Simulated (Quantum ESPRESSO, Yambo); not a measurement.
# HfS2 (1T monolayer): changed settings of a GW run in Yambo, part 2 of 2

Aim: change inputs of a GW run on HfS2 (1T monolayer) and see what moves.

Yambo 5.3.0; PBE and many-body steps on it, plane waves. Known limits of the many-body steps: not at the basis limit; no spin-orbit coupling.

So far. Step 2 (Base): The gap on the mesh goes from 1.33 eV to 2.97 eV, a correction of +1.64 eV.

**4. Pole fitted at another frequency**

Level of this step: G0W0 on PBE, plane waves, norm-conserving pseudopotentials (Yambo).

Contents of gw7.in:

```
HF_and_locXC
gw0
dyson
ppa
em1d
rim_cut
rim_w
RandQpts= 3000000
RandGvec= 100 RL
CUTGeo= "slab z"
RandGvecW= 9 RL
EXXRLvcs= 50 Ry
VXCRLvcs= 200 Ry
Chimod= "HARTREE"
% BndsRnXp
 1 | 178 |
%
NGsBlkXp= 10.5 Ry
% LongDrXp
 1 | 1 | 0 |
%
% GbndRnge
 1 | 178 |
%
DysSolver= "n"
ExtendOut
PPAPntXp= 5 eV
% QPkrange
 1 | 1 | 11 | 14 |
 4 | 4 | 11 | 14 |
%
```

Started as:

```
$ OMP_NUM_THREADS=1 mpirun -n 8 yambo -F gw7.in -J gw7 -C gw7 > gw7.log
```

The log of the run:

```text
 Yambo, version 5.3.0

 [02] CORE Variables Setup
 =========================

  [... cell, symmetries and grids as in the set-up ...]

  [02.05] Energies & Occupations
  ==============================

  [X] === General ===
  [X] Electronic Temperature                        :  0.000000  0.000000 [eV K]
  [X] Bosonic    Temperature                        :  0.000000  0.000000 [eV K]
  [X] Finite Temperature mode                       : no
  [X] El. density                                   :  0.12998E+24 [cm-3]
[...]
QP @ state[ 1 ] b range                          :  11  14
  QP @ state[ 2 ] K range                          :   4   4
  QP @ state[ 2 ] b range                          :  11  14
  GF energies kind                                 : Perdew, Burke & Ernzerhof(X)+Perdew, Burke & Ernzerhof(C)
  GF WF`s kind                                     : Perdew, Burke & Ernzerhof(X)+Perdew, Burke & Ernzerhof(C)
  Xs energies kind                                 : Perdew, Burke & Ernzerhof(X)+Perdew, Burke & Ernzerhof(C)
  Xs WF`s kind                                     : Perdew, Burke & Ernzerhof(X)+Perdew, Burke & Ernzerhof(C)

 [14] Game Over & Game summary
```

This step gave:

- G0W0 gap on the points computed: 2.902 eV
- starting gap on the mesh: 1.333 eV
- k of the valence top: 0, 0, 0
- k of the conduction bottom: 0, -0.5, 0
- least direct G0W0 gap on the computed points: 3.865 eV

Against G0W0 in Yambo (6×6×1 mesh, 178 bands, screening to 142.9 eV, Godby-Needs plasmon pole), the gap moves by −0.068 eV.

**5. Only filled bands in the screening**

gw8.in, as its differences from gw7.in of step 4:

```diff
@@ -15,3 +15,3 @@
 % BndsRnXp
- 1 | 178 |
+ 1 | 12 |
 %
@@ -26,3 +26,3 @@
 ExtendOut
-PPAPntXp= 5 eV
+PPAPntXp= 27.21138 eV
 % QPkrange
```

Started as:

```
$ OMP_NUM_THREADS=1 mpirun -n 8 yambo -F gw8.in -J gw8 -C gw8 > gw8.log
```

The log of the run:

```text
 Yambo, version 5.3.0

 [02] CORE Variables Setup
 =========================

  [... cell, symmetries and grids as in the set-up ...]

  [02.05] Energies & Occupations
  ==============================

  [X] === General ===
  [X] Electronic Temperature                        :  0.000000  0.000000 [eV K]
  [X] Bosonic    Temperature                        :  0.000000  0.000000 [eV K]
  [X] Finite Temperature mode                       : no
  [X] El. density                                   :  0.12998E+24 [cm-3]
  [X] Fermi Level                                   : -1.496327 [eV]

  [X] === Gaps and Widths ===
  [X] Conduction Band Min                           :  1.332934 [eV]
  [X] Valence Band Max                              :  0.000000 [eV]
  [X] Filled Bands                                  :  12
  [X] Empty Bands                                   :    13   369
  [X] Direct Gap                                    :  2.101190 [eV]
  [X] Direct Gap localized at k                     :  1
  [X] Indirect Gap                                  :  1.332934 [eV]
  [X] Indirect Gap between kpts                     :   1   4
  [X] Last valence band width                       :  1.727532 [eV]
  [X] 1st conduction band width                     :  1.477326 [eV]

 [03] Transferred momenta grid and indexing
 ==========================================

 IBZ Q-points                                      :   7
 BZ  Q-points                                      :   36

 K/Q-points units:
 rlu = crystal or reduced units; cc = cartesian coordinates; iku = interal k-units

 Q [1]          [rlu]:  0.000000  0.000000  0.000000
 Q [2]          [rlu]:  0.92093E-17  0.16667       0.0000
 Q [3]          [rlu]:  0.18419E-16  0.33333       0.0000
[...]
Points outside the sBZ  :  24000829
  RL volume               :  0.199079 [a.u.]
  Integrated volume       :  0.199072 [a.u.]

  [09.03] RIM integrals
  =====================

  Comparison between head Wc = W - v averages: < Wc > [au] RIM-W/RIM

   < -Wc [Q = 1] >         NaN  0.000 * < -Wc [Q = 2] > 0.000000 0.000000
   < -Wc [Q = 3] > 0.000000 0.000000 * < -Wc [Q = 4] > 0.000000 0.000000
   < -Wc [Q = 5] > 0.000000 0.000000 * < -Wc [Q = 6] > 0.000000 0.000000
   < -Wc [Q = 7] > 0.000000 0.000000

  Comparison between head Wc = W - v averages: < Wc > [au] RIM-W/RIM

   < -Wc [G = 1,G`=0] >         NaN  0.000 * < -Wc [G = 2,G`=0] > 0.000000 0.000000
   < -Wc [G = 3,G`=0] > 0.000000 0.000000 * < -Wc [G = 4,G`=0] > 0.000000 0.000000
   < -Wc [G = 5,G`=0] > 0.000000 0.000000 * < -Wc [G = 6,G`=0] > 0.000000 0.000000
   < -Wc [G = 7,G`=0] > 0.000000 0.000000 * < -Wc [G = 8,G`=0] > 0.000000 0.000000
   < -Wc [G = 9,G`=0] > 0.000000 0.000000

 [10] G0W0 (W PPA)
 =================

 [  GW  ] Bands range     :    1  178
 [GW/PPA] G damping       :  0.100000 [eV]

 QP @ state[ 1 ] K range:  1  1
 QP @ state[ 1 ] b range:  11  14
 QP @ state[ 2 ] K range:   4   4
 QP @ state[ 2 ] b range:  11  14

  Sc/G bands                                       :    1  178
  Sc/G damping                                     :  0.100000 ev
  Sc bands terminator                              : no
  Sx RL components                                 :   7467

  QP @ state[ 1 ] K range                          :  1  1
  QP @ state[ 1 ] b range                          :  11  14
  QP @ state[ 2 ] K range                          :   4   4
  QP @ state[ 2 ] b range                          :  11  14
  GF energies kind                                 : Perdew, Burke & Ernzerhof(X)+Perdew, Burke & Ernzerhof(C)
  GF WF`s kind                                     : Perdew, Burke & Ernzerhof(X)+Perdew, Burke & Ernzerhof(C)
  Xs energies kind                                 : Perdew, Burke & Ernzerhof(X)+Perdew, Burke & Ernzerhof(C)
  Xs WF`s kind                                     : Perdew, Burke & Ernzerhof(X)+Perdew, Burke & Ernzerhof(C)

 [14] Game Over & Game summary
```

The run ended normally, though the input holds a fault or crude settings.

The fault put into this input: only filled bands in the screening.

**6. The runs together**

```tsv
run	mesh	bands	screening cutoff (eV)	DFT gap (eV)	gap on the mesh (eV)	direct (eV)
base	6×6×1	178	142.9	1.333	2.970	3.969
exchange cutoff	6×6×1	178	142.9	1.333	2.970	3.969
pole fitted at another frequency	6×6×1	178	142.9	1.333	2.902	3.865
```

**7. Results**

```
base                             : 2.970 eV
exchange cutoff                  : 2.970 eV
pole fitted at another frequency : 2.902 eV
known limits                     : not at the basis limit; no spin-orbit coupling
```

What this shows: Exchange cutoff: no change against base (keys changed: EXXRLvcs). Pole fitted at another frequency: −0.068 eV against base (keys changed: PPAPntXp). Bands and cutoff are finite, so the gap is not at the basis limit. The miss can reach some tenths of an eV and take either sign; the mesh is an error of its own. In the G0W0 runs levels were corrected at 2 k points alone, so a gap called «on the mesh» is the least over those, and an edge elsewhere would be missed. The many-body steps are scalar-relativistic: spin-orbit coupling is not in them.

[Paths, hosts, dates, memory and timing lines, banners, echoed tables and standing remarks are left out of the program output.]

[Logs are printed without paths, hosts, clocks, repeated set-up lines and the standing remarks that a program may print on its own settings, such as how far it seeks lower states.]

[Runs of the session that timed out or met a known fault of the program may be left out.]

[Hosts, paths, dates, database ids (printed as entryN), source tags and the programs' standing remarks are cut or masked in the printed files.]

[This study's Quantum ESPRESSO runs used version 7.5.]
